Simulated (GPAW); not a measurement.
# Work function of 1T-SiS2 monolayer at several levels, part 2 of 2

Aim: the work function of both faces of 1T-SiS2 monolayer, and its spread over functionals and bases. Where a layer proves gapped, the work function hangs on where the smearing puts the Fermi level, and the band edges take its place.

GPAW 26.7.0; GPAW, PAW setups; layer in a repeated cell with vacuum, relaxation of atoms and in-plane cell (the session's first sound run).

So far, upper work function (eV): step 3 (plane waves, PBE) 5.76; step 4 (RPBE) 5.64.

### Step 5. Self-consistent run: xc = "vdW-DF2"

Level of this step: GPAW, PAW setups; slab in vacuum (GPAW).

The same geometry under vdW-DF2, to see how far the functional moves the levels against the vacuum (the van der Waals functionals take revPBE setups).

run.py reads:

```python
import json
import numpy as np
from ase import Atoms
from gpaw import GPAW, PW

slab = Atoms(
    ['S', 'Si', 'S'],
    positions=[
        [1.65126, 0.95336, 8.00000],
        [-0.00000, -0.00000, 9.32675],
        [-0.00000, 1.90672, 10.65349]],
    cell=[[3.30252, -0.0, 0.0], [-1.65126, 2.86006, 0.0], [0.0, 0.0, 18.6535]],
    pbc=[True, True, False])

slab.calc = GPAW(mode=PW(400), xc='vdW-DF2', kpts={'size': (12, 12, 1), 'gamma': True},
                 occupations={'name': 'fermi-dirac', 'width': 0.05}, nbands='200%',
                 convergence={'density': 1e-05}, maxiter=200,
                 poissonsolver={'dipolelayer': 'xy'},
                 symmetry={'tolerance': 1e-3}, txt='slab.txt')
result = {}
energy = slab.get_potential_energy()
fermi = slab.calc.get_fermi_level()
v = slab.calc.get_electrostatic_potential().mean((0, 1)) - fermi
n = slab.calc.get_pseudo_density().mean((0, 1))
L = slab.cell[2, 2]
z = np.arange(len(v)) * L / len(v)
low, high = slab.positions[:, 2].min(), slab.positions[:, 2].max()
below, above = np.interp([low - 5.8, high + 5.8], z, v)
slopes = [np.interp(x, z, np.gradient(v, z)) for x in (low - 5.8, high + 5.8)]
eps = np.array([[slab.calc.get_eigenvalues(k, s) for k in range(len(slab.calc.get_ibz_k_points()))]
                for s in range(slab.calc.get_number_of_spins())]) - fermi
top, bottom = eps[eps < 0].max(), eps[eps > 0].min()
dipole = slab.get_dipole_moment()[2]
print(f'energy {energy:.4f} eV, Fermi level {fermi:.4f} eV, dipole {dipole:.5f} e A')
print(f'potential 5.8 A off the faces, from the Fermi level: lower {below:.4f} eV, upper {above:.4f} eV')
print(f'slope of the potential there: lower {slopes[0]:.5f}, upper {slopes[1]:.5f} eV/A')
print(f'nearest levels on the mesh: {top:.4f} and {bottom:.4f} eV')
print('magnetic moment', round(slab.get_magnetic_moment(), 3))
result.update(energy=energy, fermi=fermi, dipole=dipole, below=below, above=above, slopes=slopes, edges=[top, bottom],
              z=z.tolist(), v=v.tolist(), n=n.tolist(), positions=slab.positions.tolist(),
              forces=slab.get_forces(apply_constraint=False).tolist(), moments=slab.get_magnetic_moments().tolist())
json.dump(result, open('result.json', 'w'))
```

Run with:

```bash
$ OMP_NUM_THREADS=1 OPENBLAS_NUM_THREADS=1 python run.py
```

The program printed:

```text
energy -92.9815 eV, Fermi level -2.4041 eV, dipole -0.00007 e A
potential 5.8 A off the faces, from the Fermi level: lower 6.1224 eV, upper 6.1236 eV
slope of the potential there: lower -0.00001, upper 0.00001 eV/A
nearest levels on the mesh: -0.7759 and 0.7252 eV
magnetic moment 0.0
```

The job ended after 25 s (1 thread of Arm Neoverse V1, shared host; peak memory 0.3 GiB).

This step gave:

```
dipole along the normal                    : -7.34e-5 e·Å
levels nearest the Fermi level on the mesh : -0.7759, 0.7252 eV from the Fermi level
upper work function                        : 6.124 eV
lower work function                        : 6.122 eV
upper ionisation energy                    : 6.900 eV
```

The electrostatic potential energy of an electron (without an applied field's), less the Fermi level, planar mean by z:

z (Å), electrostatic potential energy of an electron (without an applied field's), less the Fermi level, planar mean (eV) and a bar from the least value:
```
        0        6.1 ##############################
        1        6.1 ##############################
        2        6.1 ##############################
        3        6.1 ##############################
        4        6.1 ##############################
        5        6.1 ##############################
        6        6.0 ##############################
        7        3.8 ###########################
        8      -17.3 
        9      -10.3 #########
       10       -6.8 #############
       11       -8.3 ############
       12        5.3 #############################
       13        6.1 ##############################
       14        6.1 ##############################
       15        6.1 ##############################
       16        6.1 ##############################
       17        6.1 ##############################
       18        6.1 ##############################
```

The highest filled level lies 0.776 eV under the Fermi level, so the ionisation energy from the upper face is 6.124 + 0.776 = 6.900 eV, against 6.481 eV in the base run.

### Step 6. OptPBE vdW: xc = "optPBE-vdW"

The same geometry under optPBE-vdW, to see how far the functional moves the levels against the vacuum (the van der Waals functionals take revPBE setups).

run.py: that of step 5 with these lines changed.

```diff
@@ -14,3 +14,3 @@
 
-slab.calc = GPAW(mode=PW(400), xc='vdW-DF2', kpts={'size': (12, 12, 1), 'gamma': True},
+slab.calc = GPAW(mode=PW(400), xc='optPBE-vdW', kpts={'size': (12, 12, 1), 'gamma': True},
                  occupations={'name': 'fermi-dirac', 'width': 0.05}, nbands='200%',
```

The program printed:

```text
energy -31.3445 eV, Fermi level -2.2775 eV, dipole -0.00007 e A
potential 5.8 A off the faces, from the Fermi level: lower 5.9601 eV, upper 5.9613 eV
slope of the potential there: lower -0.00001, upper 0.00001 eV/A
nearest levels on the mesh: -0.7667 and 0.7161 eV
magnetic moment 0.0
```

It took 24 s on 1 thread; peak memory 0.3 GiB.

This step gave:

| Quantity | Value |
| --- | --- |
| levels nearest the Fermi level on the mesh | -0.7667, 0.7161 eV from the Fermi level |
| upper work function | 5.961 eV |
| lower work function | 5.960 eV |
| upper ionisation energy | 6.728 eV |

The highest filled level lies 0.767 eV under the Fermi level, so the ionisation energy from the upper face is 5.961 + 0.767 = 6.728 eV, against 6.481 eV in the base run.

### Step 7. Self-consistent run: xc = "revPBE"

The same geometry under revPBE, to see how far the functional moves the levels against the vacuum.

run.py: that of step 6 with these lines changed.

```diff
@@ -14,3 +14,3 @@
 
-slab.calc = GPAW(mode=PW(400), xc='optPBE-vdW', kpts={'size': (12, 12, 1), 'gamma': True},
+slab.calc = GPAW(mode=PW(400), xc='revPBE', kpts={'size': (12, 12, 1), 'gamma': True},
                  occupations={'name': 'fermi-dirac', 'width': 0.05}, nbands='200%',
```

The program printed:

```text
energy -14.3802 eV, Fermi level -2.0232 eV, dipole -0.00007 e A
potential 5.8 A off the faces, from the Fermi level: lower 5.6442 eV, upper 5.6454 eV
slope of the potential there: lower -0.00000, upper 0.00000 eV/A
nearest levels on the mesh: -0.7552 and 0.7046 eV
magnetic moment 0.0
```

Elapsed: 16 s, on 1 thread; peak memory 0.18 GiB.

This step gave:

```yaml
levels_nearest_the_fermi_level_on_the_mesh: -0.7552, 0.7046 eV from the Fermi level
upper_work_function: 5.645 eV
lower_work_function: 5.644 eV
upper_ionisation_energy: 6.401 eV
```

The highest filled level lies 0.755 eV under the Fermi level, so the ionisation energy from the upper face is 5.645 + 0.755 = 6.401 eV, against 6.481 eV in the base run.

### Step 8. Self-consistent run: xc = "LDA"

The same geometry under LDA, to see how far the functional moves the levels against the vacuum.

run.py: that of step 7 with these lines changed.

```diff
@@ -14,3 +14,3 @@
 
-slab.calc = GPAW(mode=PW(400), xc='revPBE', kpts={'size': (12, 12, 1), 'gamma': True},
+slab.calc = GPAW(mode=PW(400), xc='LDA', kpts={'size': (12, 12, 1), 'gamma': True},
                  occupations={'name': 'fermi-dirac', 'width': 0.05}, nbands='200%',
```

The program printed:

```text
energy -17.0497 eV, Fermi level -2.3864 eV, dipole -0.00007 e A
potential 5.8 A off the faces, from the Fermi level: lower 6.0225 eV, upper 6.0237 eV
slope of the potential there: lower -0.00000, upper 0.00000 eV/A
nearest levels on the mesh: -0.6520 and 0.6013 eV
magnetic moment 0.0
```

Elapsed: 16 s, on 1 thread; peak memory 0.17 GiB.

This step gave:

- dipole along the normal: -7.35e-5 e·Å
- levels nearest the Fermi level on the mesh: -0.6520, 0.6013 eV from the Fermi level
- upper work function: 6.024 eV
- lower work function: 6.022 eV
- upper ionisation energy: 6.676 eV

The highest filled level lies 0.652 eV under the Fermi level, so the ionisation energy from the upper face is 6.024 + 0.652 = 6.676 eV, against 6.481 eV in the base run.

### Step 9. Real-space grid: mode = "fd"

A real-space grid is a second complete basis, so it checks the plane-wave result.

run.py: that of step 8 with these lines changed.

```diff
@@ -3,3 +3,3 @@
 from ase import Atoms
-from gpaw import GPAW, PW
+from gpaw import GPAW
 
@@ -14,3 +14,3 @@
 
-slab.calc = GPAW(mode=PW(400), xc='LDA', kpts={'size': (12, 12, 1), 'gamma': True},
+slab.calc = GPAW(mode='fd', h=0.18, xc='PBE', kpts={'size': (12, 12, 1), 'gamma': True},
                  occupations={'name': 'fermi-dirac', 'width': 0.05}, nbands='200%',
```

The program printed:

```text
energy -15.1450 eV, Fermi level -5.7562 eV, dipole -0.00006 e A
potential 5.8 A off the faces, from the Fermi level: lower 5.7556 eV, upper 5.7568 eV
slope of the potential there: lower -0.00000, upper 0.00000 eV/A
nearest levels on the mesh: -0.7227 and 0.6722 eV
magnetic moment 0.0
```

It took 59 s on 1 thread; peak memory 0.35 GiB.

This step gave:

```yaml
dipole_along_the_normal: -6.42e-5 e·Å
levels_nearest_the_fermi_level_on_the_mesh: -0.7227, 0.6722 eV from the Fermi level
upper_work_function: 5.757 eV
lower_work_function: 5.756 eV
upper_ionisation_energy: 6.480 eV
```

Table of electrostatic potential energy of an electron (without an applied field's), less the Fermi level, planar mean by z:

z (Å), electrostatic potential energy of an electron (without an applied field's), less the Fermi level, planar mean (eV) and a bar from the least value:
```
      0.0        5.8 ##############################
      0.5        5.8 ##############################
      1.0        5.8 ##############################
      1.5        5.8 ##############################
      2.0        5.8 ##############################
      2.5        5.8 ##############################
      3.0        5.8 ##############################
      3.5        5.8 ##############################
      4.0        5.8 ##############################
      4.5        5.8 ##############################
      5.0        5.8 ##############################
      5.5        5.7 ##############################
      6.0        5.7 ##############################
      6.5        5.3 #############################
      7.0        3.6 ###########################
      7.5       -3.7 ##################
      8.0      -17.4 
      8.5       -7.9 ############
      9.0      -10.2 #########
      9.5      -12.5 ######
     10.0       -6.8 ##############
     10.5      -15.8 ##
     11.0       -8.4 ############
     11.5        2.3 ##########################
     12.0        5.0 #############################
     12.5        5.6 ##############################
     13.0        5.7 ##############################
     13.5        5.8 ##############################
     14.0        5.8 ##############################
     14.5        5.8 ##############################
     15.0        5.8 ##############################
     15.5        5.8 ##############################
     16.0        5.8 ##############################
     16.5        5.8 ##############################
     17.0        5.8 ##############################
     17.5        5.8 ##############################
     18.0        5.8 ##############################
     18.5        5.8 ##############################
```

The highest filled level lies 0.723 eV under the Fermi level, so the ionisation energy from the upper face is 5.757 + 0.723 = 6.480 eV, against 6.481 eV in the base run.

### Step 10. Atomic orbitals: mode = "lcao"

Atom-centred orbitals end a few angstrom from the surface, which tests how much the density's tail matters.

run.py: that of step 9 with these lines changed.

```diff
@@ -14,4 +14,4 @@
 
-slab.calc = GPAW(mode='fd', h=0.18, xc='PBE', kpts={'size': (12, 12, 1), 'gamma': True},
-                 occupations={'name': 'fermi-dirac', 'width': 0.05}, nbands='200%',
+slab.calc = GPAW(mode='lcao', basis='dzp', h=0.18, xc='PBE', kpts={'size': (12, 12, 1), 'gamma': True},
+                 occupations={'name': 'fermi-dirac', 'width': 0.05}, nbands='120%',
                  convergence={'density': 1e-05}, maxiter=200,
```

The program printed:

```text
energy -14.5448 eV, Fermi level -5.5212 eV, dipole -0.00006 e A
potential 5.8 A off the faces, from the Fermi level: lower 5.5206 eV, upper 5.5218 eV
slope of the potential there: lower 0.00000, upper 0.00000 eV/A
nearest levels on the mesh: -0.7599 and 0.7108 eV
magnetic moment 0.0
```

Elapsed: 33 s, on 1 thread; peak memory 0.21 GiB.

Numbers from this step:

```yaml
levels_nearest_the_fermi_level_on_the_mesh: -0.7599, 0.7108 eV from the Fermi level
upper_work_function: 5.522 eV
lower_work_function: 5.521 eV
upper_ionisation_energy: 6.282 eV
```

Electrostatic potential energy of an electron (without an applied field's), less the Fermi level, planar mean against z:

```
z (Å)  electrostatic potential energy of an electron (without an applied field's), less the Fermi level, planar mean (eV)
    0                                                                                                                5.52
    1                                                                                                                5.52
    2                                                                                                                5.52
    3                                                                                                                5.52
    4                                                                                                                5.52
    5                                                                                                                5.52
    6                                                                                                                5.49
    7                                                                                                                3.61
    8                                                                                                               -17.5
    9                                                                                                               -10.3
   10                                                                                                               -6.99
   11                                                                                                               -8.42
   12                                                                                                                4.97
   13                                                                                                                5.52
   14                                                                                                                5.52
   15                                                                                                                5.52
   16                                                                                                                5.52
   17                                                                                                                5.52
   18                                                                                                                5.52
```

The highest filled level lies 0.760 eV under the Fermi level, so the ionisation energy from the upper face is 5.522 + 0.760 = 6.282 eV, against 6.481 eV in the base run.

### Step 11. Cost and result by level

Times are for 1 thread of Arm Neoverse V1, shared host. Results by setting:

```
no.         run  upper ionisation energy (eV)  time  memory (GiB)
  1          pw                         6.481  16 s          0.18
  2        RPBE                         6.407  16 s          0.18
  3     vdW DF2                         6.900  25 s           0.3
  4  optPBE vdW                         6.728  24 s           0.3
  5      revPBE                         6.401  16 s          0.18
  6         LDA                         6.676  16 s          0.17
  7          fd                         6.480  59 s          0.35
  8        lcao                         6.282  33 s          0.21
```

### Step 12. Side by side

Results and costs are gathered.

This step: comparison of work functions, dipole and cost (GPAW 26.7.0).

Ladder, by row:

```
      step  code  work function, upper (eV)  work function, lower (eV)  dipole (e Å)  wall time (s)  peak memory (GiB)  threads
        pw  GPAW                      5.758                      5.757      -7.34e-5          16.38               0.18        1
      RPBE  GPAW                      5.643                      5.641      -7.33e-5          16.43               0.18        1
   vdW-DF2  GPAW                      6.124                      6.122      -7.34e-5          24.72                0.3        1
optPBE-vdW  GPAW                      5.961                       5.96      -7.34e-5           24.3                0.3        1
    revPBE  GPAW                      5.645                      5.644      -7.34e-5          16.43               0.18        1
       LDA  GPAW                      6.024                      6.022      -7.35e-5          15.79               0.17        1
        fd  GPAW                      5.757                      5.756      -6.42e-5          58.53               0.35        1
      lcao  GPAW                      5.522                      5.521      -6.42e-5          33.11               0.21        1
```

### Step 13. Outcome

```yaml
work_function_both_faces_fermi_level_placed_in_the_gap_by_the_smearing: 5.76 eV
ionisation_energy_from_the_upper_face_highest_filled_level_on_the_mesh: 6.48 eV
electron_affinity_from_the_upper_face_lowest_empty_kohn_sham_level_on_the_mesh: 5.09 eV
dipole_along_the_normal: -7.3e-5 e Å, near the numerical noise
```

**Reading.** With plane waves and PBE the ionisation energy from the upper face is 6.48 eV and the Kohn-Sham electron affinity 5.09 eV. The levels nearest the Fermi level on the mesh lie 1.40 eV apart, so the slab is gapped there: the smearing puts the Fermi level inside the gap, and from either face the ionisation energy is the work function plus 0.72 eV. Both are Kohn-Sham levels on the mesh, and semilocal gaps are too small, so the affinity tends to come out too large and the ionisation energy too small. Work functions of a gapped slab move with the place of the Fermi level in the gap; over the runs without a planted fault the highest filled level on the mesh lies 6.28 (lcao) to 6.90 eV (vdW-DF2) under the upper vacuum level. The layer's cell and atoms come from the relaxation; spin-orbit coupling and temperature are left out.

[Logs are printed without paths, hosts, clocks, repeated set-up lines and the standing remarks that a program may print on its own settings, such as how far it seeks lower states.]

[Hosts, paths, dates, database ids (printed as entryN), source tags and the programs' standing remarks are cut or masked in the printed files.]
